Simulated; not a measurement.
# Sc on Cr(100): change of the work function, part 2 of 3

Aim: the work function of Cr(100) at several coverages of Sc (hollow site), and the dipole that each adsorbate carries.

Plane-wave DFT, PBE, built-in PAW.

So far, work function, upper face (eV): step 2 (the clean slab) 3.70; step 3 (21 atoms, coverage 0.25 ML, cell 2x2) 2.88.

## (4) The covered slab, coverage 0.5 ML

System of this step: Sc/Cr(100). The cell holds 22 atoms: 20 Cr and 2 Sc. Its edges and angles: a = 5.760 Å, b = 5.760 Å, c = 26.225 Å, α = 90.0°, β = 90.0°, γ = 90.0°. Vacuum lies along c.

Another coverage, to see how the dipoles act on each other as their distance changes.

File input.yaml:

```yaml
crystal:
  lattice:
    - [5.76, 0.0, 0.0]
    - [0.0, 5.76, 0.0]
    - [0.0, 0.0, 26.2247068985]
  atoms:
    - { symbol: Cr, position: [0.0, 0.0, 0.3431878204], spin: 2.6 }
    - { symbol: Cr, position: [0.25, 0.25, 0.3980978716], spin: -1.53 }
    - { symbol: Cr, position: [0.0, 0.0, 0.4527630922], spin: 1.28 }
    - { symbol: Cr, position: [0.25, 0.25, 0.5092287504], spin: -1.43 }
    - { symbol: Cr, position: [0.0, 0.0, 0.560499069], spin: 2.38 }
    - { symbol: Cr, position: [0.0, 0.5, 0.3431878204], spin: 2.6 }
    - { symbol: Cr, position: [0.25, 0.75, 0.3980978716], spin: -1.53 }
    - { symbol: Cr, position: [0.0, 0.5, 0.4527630922], spin: 1.28 }
    - { symbol: Cr, position: [0.25, 0.75, 0.5092287504], spin: -1.43 }
    - { symbol: Cr, position: [0.0, 0.5, 0.560499069], spin: 2.38 }
    - { symbol: Cr, position: [0.5, 0.0, 0.3431878204], spin: 2.6 }
    - { symbol: Cr, position: [0.75, 0.25, 0.3980978716], spin: -1.53 }
    - { symbol: Cr, position: [0.5, 0.0, 0.4527630922], spin: 1.28 }
    - { symbol: Cr, position: [0.75, 0.25, 0.5092287504], spin: -1.43 }
    - { symbol: Cr, position: [0.5, 0.0, 0.560499069], spin: 2.38 }
    - { symbol: Cr, position: [0.5, 0.5, 0.3431878204], spin: 2.6 }
    - { symbol: Cr, position: [0.75, 0.75, 0.3980978716], spin: -1.53 }
    - { symbol: Cr, position: [0.5, 0.5, 0.4527630922], spin: 1.28 }
    - { symbol: Cr, position: [0.75, 0.75, 0.5092287504], spin: -1.43 }
    - { symbol: Cr, position: [0.5, 0.5, 0.560499069], spin: 2.38 }
    - { symbol: Sc, position: [0.25, 0.25, 0.6568121796] }
    - { symbol: Sc, position: [0.75, 0.75, 0.6568121796] }
magnetization:
  spin_polarized: true
kpoints:
  mp_grid: { grid: [5, 5, 1] }
hamiltonian:
  xc: pbe
scf:
  occupations: { method: fermi_dirac, width: 0.1 }
  convergence: { dr2_threshold: 1.0e-08 }
efield:
  axis: 3
  dipole_correction: true
  ramp_position: 0.97
  ramp_width: 0.06
relax:
  f_tol: 0.02
  max_steps: 60
  constraints: [{ sites: [0, 1, 5, 6, 10, 11, 15, 16] }]
output:
  bader: true
  dos: { projected: true, e_range: [-8, 4] }
  write_potential: true
  write_density: true
  volumetric_format: npy
```

Command:

```console
$ dft run input.yaml --threads 4 --pin off --max-ram 12288MiB --backend cpu --events-out ev --progress --plain --runs-dir out
```

Run time: 11 min. Hardware: 4 threads of Intel Xeon Platinum 8124M at 3.00GHz (Skylake/Cascade Lake), shared host; peak memory 4.7 GiB; 41 min of CPU time.

The steps of the relaxation:

| step | energy less that of the first step (eV) | largest force component (eV/Å) |
| --- | --- | --- |
| 1 | 0.0000 | 1.5238 |
| 2 | -0.6645 | 1.3605 |
| 3 | -1.1817 | 0.9155 |
| 4 | -1.4310 | 0.2713 |
| 5 | -1.4773 | 0.4252 |
| 6 | -1.5179 | 0.0307 |
| 7 | -1.5182 | 0.0013 |

The run keeps the 16 symmetry operations that it works with, so distortions that break them were not tested.

The atoms that moved most (Å):

| atom | dx | dy | dz | length |
| --- | --- | --- | --- | --- |
| Sc21 | 0.000 | 0.000 | -0.749 | 0.749 |
| Sc22 | 0.000 | 0.000 | -0.749 | 0.749 |
| Cr5 | 0.000 | 0.000 | -0.029 | 0.029 |
| Cr10 | 0.000 | 0.000 | -0.029 | 0.029 |
| Cr15 | 0.000 | 0.000 | -0.029 | 0.029 |
| Cr20 | 0.000 | 0.000 | -0.029 | 0.029 |
| Cr19 | 0.000 | 0.000 | 0.015 | 0.015 |
| Cr4 | 0.000 | 0.000 | 0.015 | 0.015 |

Numbers from this step:

```yaml
energy_at_zero_smearing: -71813.8712 eV
total_moment: 14.75 μB
work_function_upper_face: 2.590 eV
work_function_lower_face: 3.722 eV
dipole_along_the_normal: 0.2075 e·Å
step_between_the_vacuum_levels: -1.132 eV
```

Running mean over 1.44 Å of the planar mean; the ramp of the sawtooth is left out. The electron's electrostatic potential energy less the Fermi level by z:

z (Å), electron's electrostatic potential energy less the Fermi level (eV) and a bar from the least value:
```
      3.5        3.7 ##############################
      4.0        3.7 ##############################
      4.5        3.7 ##############################
      5.0        3.7 ##############################
      5.5        3.7 ##############################
      6.0        3.7 ##############################
      6.5        3.5 ##############################
      7.0        3.1 #############################
      7.5        2.0 ##########################
      8.0       -1.4 ####################
      8.5       -5.9 ##########
      9.0       -8.9 ####
      9.5       -9.7 ##
     10.0       -9.8 ##
     10.5       -9.9 ##
     11.0       -9.9 ##
     11.5       -9.8 ##
     12.0       -9.6 ##
     12.5       -9.4 ###
     13.0       -9.6 ##
     13.5      -10.4 #
     14.0      -10.8 
     14.5      -10.1 #
     15.0       -7.7 ######
     15.5       -5.0 ############
     16.0       -4.0 ##############
     16.5       -4.1 ##############
     17.0       -2.8 ################
     17.5       -0.3 ######################
     18.0        1.4 #########################
     18.5        2.1 ###########################
     19.0        2.4 ###########################
     19.5        2.5 ############################
     20.0        2.6 ############################
     20.5        2.6 ############################
     21.0        2.6 ############################
     21.5        2.6 ############################
     22.0        2.6 ############################
     22.5        2.6 ############################
     23.0        2.6 ############################
```

The density of states has structure finer than the step of the table below, so its rows give means over 0.25 eV, whole bins alone (the curve runs from -8 to 1.98 eV). Peaks (eV: height): total -2.020: 82.2, -1.890: 67.2, 1.080: 74.7, 1.260: 85.0, 1.350: 72.1, 1.470: 69.3, 1.530: 76.6; up -2.680: 44.1, -2.290: 32.3, -2.020: 51.5, -1.890: 57.0, -1.680: 32.9, 1.020: 33.5, 1.260: 42.4; down -2.410: 45.1, 0.660: 30.7, 1.080: 47.6, 1.230: 49.6, 1.350: 51.1, 1.470: 39.5, 1.530: 50.9.

The density of states by energy, zero at the Fermi level; means over each step; values in states/eV a cell:

| energy (eV) | total | up | down |
| --- | --- | --- | --- |
| -7.50 | 0 | 0 | 0 |
| -7.25 | 0.0342 | 0.0334 | 8.4e-4 |
| -7.00 | 1.06 | 0.605 | 0.450 |
| -6.75 | 1.22 | 0.597 | 0.621 |
| -6.50 | 1.41 | 0.754 | 0.660 |
| -6.25 | 2.25 | 1.06 | 1.19 |
| -6.00 | 0.997 | 0.479 | 0.518 |
| -5.75 | 1.50 | 1.13 | 0.377 |
| -5.50 | 3.54 | 2.26 | 1.27 |
| -5.25 | 2.93 | 0.921 | 2.01 |
| -5.00 | 3.74 | 2.89 | 0.852 |
| -4.75 | 3.11 | 0.909 | 2.21 |
| -4.50 | 4.95 | 3.83 | 1.11 |
| -4.25 | 7.50 | 3.08 | 4.42 |
| -4.00 | 8.52 | 5.86 | 2.66 |
| -3.75 | 16.7 | 8.03 | 8.66 |
| -3.50 | 21.8 | 11.4 | 10.3 |
| -3.25 | 25.2 | 15.1 | 10.0 |
| -3.00 | 27.1 | 13.7 | 13.4 |
| -2.75 | 29.5 | 12.2 | 17.3 |
| -2.50 | 29.6 | 16.1 | 13.4 |
| -2.25 | 28.8 | 16.8 | 12.0 |
| -2.00 | 46.7 | 32.1 | 14.6 |
| -1.75 | 38.7 | 20.4 | 18.3 |
| -1.50 | 33.4 | 14.4 | 19.0 |
| -1.25 | 39.3 | 21.0 | 18.3 |
| -1.00 | 37.9 | 20.8 | 17.1 |
| -0.75 | 36.0 | 23.3 | 12.7 |
| -0.50 | 25.9 | 15.4 | 10.5 |
| -0.25 | 16.5 | 10.9 | 5.53 |
| 0.00 | 20.6 | 11.9 | 8.76 |
| 0.25 | 19.1 | 5.53 | 13.6 |
| 0.50 | 18.4 | 9.33 | 9.11 |
| 0.75 | 26.0 | 10.5 | 15.4 |
| 1.00 | 48.5 | 23.5 | 25.0 |
| 1.25 | 66.3 | 30.6 | 35.7 |
| 1.50 | 47.3 | 20.5 | 26.8 |
| 1.75 | 40.8 | 20.1 | 20.7 |

Projected DOS per atom over height of the atomic layer and energy from the Fermi level. Layers: Cr4 Cr4 Cr4 Cr4 Cr4 Sc2 from below.

Ten even steps from '0' (0.00 states/eV) to '9' (3.65 states/eV), each cell a mean:
```
454559
679856
444326
311124
212143
322243
644452
544442
555551
343331
342420
234320
123310
011100
000000
000000
000000
000000
000000
000000
000000
000000
```
Columns: height of the atomic layer (Å) from 9 to 16.5 (not evenly spaced); rows upwards: energy from the Fermi level (eV) from -7.96 to 1.95.

Projected DOS per atom, spin up over height of the atomic layer and energy from the Fermi level. Layers: Cr4 Cr4 Cr4 Cr4 Cr4 Sc2 from below.

Ten even steps from '_' (0.00 states/eV) to '@' (2.60 states/eV), each cell a mean:
```
..++::==--@@
..**++**--==
..--::--..==
::::______..
--..::__::..
--..::..==--
**..--::++::
++..--..--..
**::++--**..
==::--::--..
--..::..::__
--::--::::__
....--....__
____..______
____________
____________
____________
____________
____________
____________
____________
____________
```
Columns: height of the atomic layer (Å) from 9 to 16.5 (not evenly spaced); rows upwards: energy from the Fermi level (eV) from -7.96 to 1.95.

Projected DOS per atom, spin down over height of the atomic layer and energy from the Fermi level. Layers: Cr4 Cr4 Cr4 Cr4 Cr4 Sc2 from below.

Values in states/eV, 22 rows by 6 columns, each cell a mean:
```
1.34 0.59 1.10 0.76 1.06 1.05
1.80 1.26 2.17 1.28 1.08 1.02
1.38 0.53 1.11 0.44 0.63 0.97
0.52 0.10 0.31 0.28 0.83 1.52
0.11 0.09 0.21 0.24 0.90 0.98
0.31 0.45 0.29 0.50 0.49 0.45
0.63 1.15 0.65 0.94 0.59 0.36
0.46 1.27 0.68 1.14 0.78 0.50
0.29 1.24 0.52 1.24 0.55 0.27
0.21 1.06 0.43 0.84 0.28 0.09
0.48 1.30 0.51 1.04 0.42 0.10
0.14 0.62 0.60 0.80 0.35 0.13
0.14 0.63 0.55 0.59 0.24 0.11
0.08 0.23 0.20 0.21 0.10 0.02
0.05 0.12 0.08 0.11 0.06 0.02
0.04 0.09 0.07 0.08 0.05 0.01
0.04 0.10 0.07 0.09 0.06 0.02
0.01 0.04 0.05 0.03 0.01 0.00
0.02 0.06 0.07 0.05 0.02 0.00
0.01 0.04 0.05 0.03 0.01 0.00
0.00 0.00 0.00 0.00 0.00 0.00
0.00 0.00 0.00 0.00 0.00 0.00
```
Columns: height of the atomic layer (Å) from 9 to 16.5 (not evenly spaced); rows upwards: energy from the Fermi level (eV) from -7.96 to 1.95.

Site moment by atom:

| atom | site moment (μB) |
| --- | --- |
| Cr1 | 2.59 |
| Cr2 | -1.50 |
| Cr3 | 1.24 |
| Cr4 | -1.01 |
| Cr5 | 1.58 |
| Cr6 | 2.59 |
| Cr7 | -1.50 |
| Cr8 | 1.24 |
| Cr9 | -1.07 |
| Cr10 | 1.58 |
| Cr11 | 2.59 |
| Cr12 | -1.50 |
| Cr13 | 1.24 |
| Cr14 | -1.07 |
| Cr15 | 1.58 |
| Cr16 | 2.59 |
| Cr17 | -1.50 |
| Cr18 | 1.24 |
| Cr19 | -1.01 |
| Cr20 | 1.58 |
| Sc21 | 0.27 |
| Sc22 | 0.27 |

The relaxation took 7 steps and lowered the energy by 1.5 eV; the largest force on the free atoms ends at 0.0013 eV/Å.

The covered face has 2.59 eV, -1.11 eV against the clean one; the bare back face has moved by +0.03 eV, a measure of how thin the slab is.

## (5) Work function against coverage

This step: plane-wave DFT, PBE, built-in PAW; work function against coverage.

The runs are now put side by side.

This step gave:

```yaml
work_function_of_the_clean_face: 3.697 eV
largest_change_of_the_work_function: -1.107 eV
```

Table of work function of the covered face by coverage:

| coverage (adsorbates/nm²) | work function of the covered face (eV) |
| --- | --- |
| 0.00 | 3.70 |
| 3.01 | 2.88 |
| 6.03 | 2.59 |

The dipole per adsorbate comes from the change of the cell's dipole. Coverage, by row:

| coverage (1/nm²) | coverage (ML) | work function (eV) | change (eV) | dipole per adsorbate, positive end outwards (debye) | mean height of the added atoms over the highest substrate atom (Å) |
| --- | --- | --- | --- | --- | --- |
| 3.014 | 0.25 | 2.875 | -0.8219 | 0.737 | 1.738 |
| 6.028 | 0.5 | 2.59 | -1.107 | 0.501 | 1.805 |

## (6) The slab at 0.25 ML, atoms frozen

This step: plane-wave DFT, PBE, built-in PAW.

System of this step: Sc/Cr(100). The cell holds 21 atoms: 20 Cr and 1 Sc. Cell: a = 5.760 Å, b = 5.760 Å, c = 26.225 Å, α = 90.0°, β = 90.0°, γ = 90.0°. Vacuum lies along c.

To see where the charge goes, the covered slab, the bare substrate and the adsorbate layer are each run at the same frozen positions and on the same grid.

File input.yaml:

```yaml
crystal:
  lattice:
    - [5.76, 0.0, 0.0]
    - [0.0, 5.76, 0.0]
    - [0.0, 0.0, 26.2247068985]
  atoms:
    - { symbol: Cr, position: [0.0, 0.0, 0.3431878204], spin: 2.0 }
    - { symbol: Cr, position: [0.25, 0.25, 0.3980978716], spin: -2.0 }
    - { symbol: Cr, position: [0.0007591172, 0.0007591172, 0.4527477001], spin: 2.0 }
    - { symbol: Cr, position: [0.25, 0.25, 0.5105549225], spin: -2.0 }
    - { symbol: Cr, position: [-0.0050243883, -0.0050243883, 0.5594327497], spin: 2.0 }
    - { symbol: Cr, position: [0.0, 0.5, 0.3431878204], spin: 2.0 }
    - { symbol: Cr, position: [0.25, 0.75, 0.3980978716], spin: -2.0 }
    - { symbol: Cr, position: [0.0007591172, 0.4992408828, 0.4527477001], spin: 2.0 }
    - { symbol: Cr, position: [0.25, 0.75, 0.508956669], spin: -2.0 }
    - { symbol: Cr, position: [-0.0050243883, 0.5050243883, 0.5594327497], spin: 2.0 }
    - { symbol: Cr, position: [0.5, 0.0, 0.3431878204], spin: 2.0 }
    - { symbol: Cr, position: [0.75, 0.25, 0.3980978716], spin: -2.0 }
    - { symbol: Cr, position: [0.4992408828, 0.0007591172, 0.4527477001], spin: 2.0 }
    - { symbol: Cr, position: [0.75, 0.25, 0.508956669], spin: -2.0 }
    - { symbol: Cr, position: [0.5050243883, -0.0050243883, 0.5594327497], spin: 2.0 }
    - { symbol: Cr, position: [0.5, 0.5, 0.3431878204], spin: 2.0 }
    - { symbol: Cr, position: [0.75, 0.75, 0.3980978716], spin: -2.0 }
    - { symbol: Cr, position: [0.4992408828, 0.4992408828, 0.4527477001], spin: 2.0 }
    - { symbol: Cr, position: [0.75, 0.75, 0.5076720444], spin: -2.0 }
    - { symbol: Cr, position: [0.5050243883, 0.5050243883, 0.5594327497], spin: 2.0 }
    - { symbol: Sc, position: [0.25, 0.25, 0.6257193704] }
magnetization:
  spin_polarized: true
kpoints:
  mp_grid: { grid: [5, 5, 1] }
hamiltonian:
  xc: pbe
scf:
  occupations: { method: fermi_dirac, width: 0.1 }
  convergence: { dr2_threshold: 1.0e-08 }
efield:
  axis: 3
  dipole_correction: true
  ramp_position: 0.97
  ramp_width: 0.06
output:
  write_potential: true
  write_density: true
  volumetric_format: npy
```

Run time: 2.5 min. Hardware: 4 threads; peak memory 4.5 GiB; 9.1 min of CPU time.

Numbers from this step:

| Item | Value |
| --- | --- |
| energy at zero smearing | -69677.3884 eV |
| total moment | 14.38 μB |
| work function, upper face | 2.875 eV |
| work function, lower face | 3.705 eV |
| dipole along the normal | 0.1522 e·Å |
| step between the vacuum levels | -0.8302 eV |

The work function of the upper face is 2.88 eV.

## (7) The substrate of the 0.25 ML cell alone

System of this step: Sc/Cr(100), substrate alone, atoms held. The cell holds 20 atoms: 20 Cr. Cell: a = 5.760 Å, b = 5.760 Å, c = 26.225 Å, α = 90.0°, β = 90.0°, γ = 90.0°. Vacuum lies along c.

The second part, atoms unmoved.

File input.yaml:

```yaml
crystal:
  lattice:
    - [5.76, 0.0, 0.0]
    - [0.0, 5.76, 0.0]
    - [0.0, 0.0, 26.2247068985]
  atoms:
    - { symbol: Cr, position: [0.0, 0.0, 0.3431878204], spin: 2.59 }
    - { symbol: Cr, position: [0.25, 0.25, 0.3980978716], spin: -1.5 }
    - { symbol: Cr, position: [0.0007591172, 0.0007591172, 0.4527477001], spin: 1.23 }
    - { symbol: Cr, position: [0.25, 0.25, 0.5105549225], spin: -1.16 }
    - { symbol: Cr, position: [-0.0050243883, -0.0050243883, 0.5594327497], spin: 1.82 }
    - { symbol: Cr, position: [0.0, 0.5, 0.3431878204], spin: 2.59 }
    - { symbol: Cr, position: [0.25, 0.75, 0.3980978716], spin: -1.51 }
    - { symbol: Cr, position: [0.0007591172, 0.4992408828, 0.4527477001], spin: 1.23 }
    - { symbol: Cr, position: [0.25, 0.75, 0.508956669], spin: -1.21 }
    - { symbol: Cr, position: [-0.0050243883, 0.5050243883, 0.5594327497], spin: 1.82 }
    - { symbol: Cr, position: [0.5, 0.0, 0.3431878204], spin: 2.59 }
    - { symbol: Cr, position: [0.75, 0.25, 0.3980978716], spin: -1.51 }
    - { symbol: Cr, position: [0.4992408828, 0.0007591172, 0.4527477001], spin: 1.23 }
    - { symbol: Cr, position: [0.75, 0.25, 0.508956669], spin: -1.21 }
    - { symbol: Cr, position: [0.5050243883, -0.0050243883, 0.5594327497], spin: 1.82 }
    - { symbol: Cr, position: [0.5, 0.5, 0.3431878204], spin: 2.59 }
    - { symbol: Cr, position: [0.75, 0.75, 0.3980978716], spin: -1.52 }
    - { symbol: Cr, position: [0.4992408828, 0.4992408828, 0.4527477001], spin: 1.23 }
    - { symbol: Cr, position: [0.75, 0.75, 0.5076720444], spin: -1.16 }
    - { symbol: Cr, position: [0.5050243883, 0.5050243883, 0.5594327497], spin: 1.82 }
magnetization:
  spin_polarized: true
kpoints:
  mp_grid: { grid: [5, 5, 1] }
hamiltonian:
  xc: pbe
scf:
  occupations: { method: fermi_dirac, width: 0.1 }
  convergence: { dr2_threshold: 1.0e-08 }
efield:
  axis: 3
  dipole_correction: true
  ramp_position: 0.97
  ramp_width: 0.06
output:
  write_potential: true
  write_density: true
  volumetric_format: npy
```

Wall time 2 min (4 threads); peak memory 4.3 GiB.

Numbers from this step:

```yaml
energy_at_zero_smearing: -67541.9038 eV
total_moment: 15.85 μB
work_function_upper_face: 3.706 eV
dipole_along_the_normal: -0.003271 e·Å
```

Site moment by atom:

| atom | site moment (μB) |
| --- | --- |
| Cr1 | 2.59 |
| Cr2 | -1.51 |
| Cr3 | 1.27 |
| Cr4 | -1.43 |
| Cr5 | 2.31 |
| Cr6 | 2.59 |
| Cr7 | -1.52 |
| Cr8 | 1.27 |
| Cr9 | -1.38 |
| Cr10 | 2.31 |
| Cr11 | 2.59 |
| Cr12 | -1.52 |
| Cr13 | 1.27 |
| Cr14 | -1.38 |
| Cr15 | 2.31 |
| Cr16 | 2.59 |
| Cr17 | -1.53 |
| Cr18 | 1.27 |
| Cr19 | -1.34 |
| Cr20 | 2.31 |

The work function of the upper face is 3.71 eV.

## (8) The adsorbate layer of the 0.25 ML cell alone

System of this step: Sc/Cr(100), adsorbate layer alone, atoms held. The cell holds 1 atom: 1 Sc. Its edges and angles: a = 5.760 Å, b = 5.760 Å, c = 26.225 Å, α = 90.0°, β = 90.0°, γ = 90.0°. Vacuum lies along c.

The third part; a free layer of atoms may carry a moment, so spin is on.

input.yaml, the sections that differ from step 7:

```yaml
crystal:
  lattice:
    - [5.76, 0.0, 0.0]
    - [0.0, 5.76, 0.0]
    - [0.0, 0.0, 26.2247068985]
  atoms:
    - { symbol: Sc, position: [0.25, 0.25, 0.6257193704], spin: 1.0 }
# magnetization, kpoints, hamiltonian, scf, efield, output: as in step 7
```

The job ended after 24 s (4 threads; peak memory 1.1 GiB).

This step gave:

* energy at zero smearing: -2131.7659 eV
* total moment: 1.254 μB
* site moments: 1.228 μB
* work function, upper face: 3.508 eV
* dipole along the normal: -2.31e-6 e·Å

Site moment by atom:

| atom | site moment (μB) |
| --- | --- |
| Sc1 | 1.23 |

The free layer carries a moment of 1.3 μB a cell.

[end of part 2 of 3]

[Logs are printed without paths, hosts, clocks, repeated set-up lines and the standing remarks that a program may print on its own settings, such as how far it seeks lower states.]

[Hosts, paths, dates, database ids (printed as entryN), source tags and the programs' standing remarks are cut or masked in the printed files.]

[Maps of the electrostatic potential energy from the program leave out the sawtooth potential of an applied field or a dipole correction, so their vacuum need not be flat; planar profiles and work functions include it.]

[The density of states shown here was stored with 400 of the rows of the run's finer table, so its peaks can read low, often by over a quarter, or be missed, and its means over a window can be off by a tenth or more.]
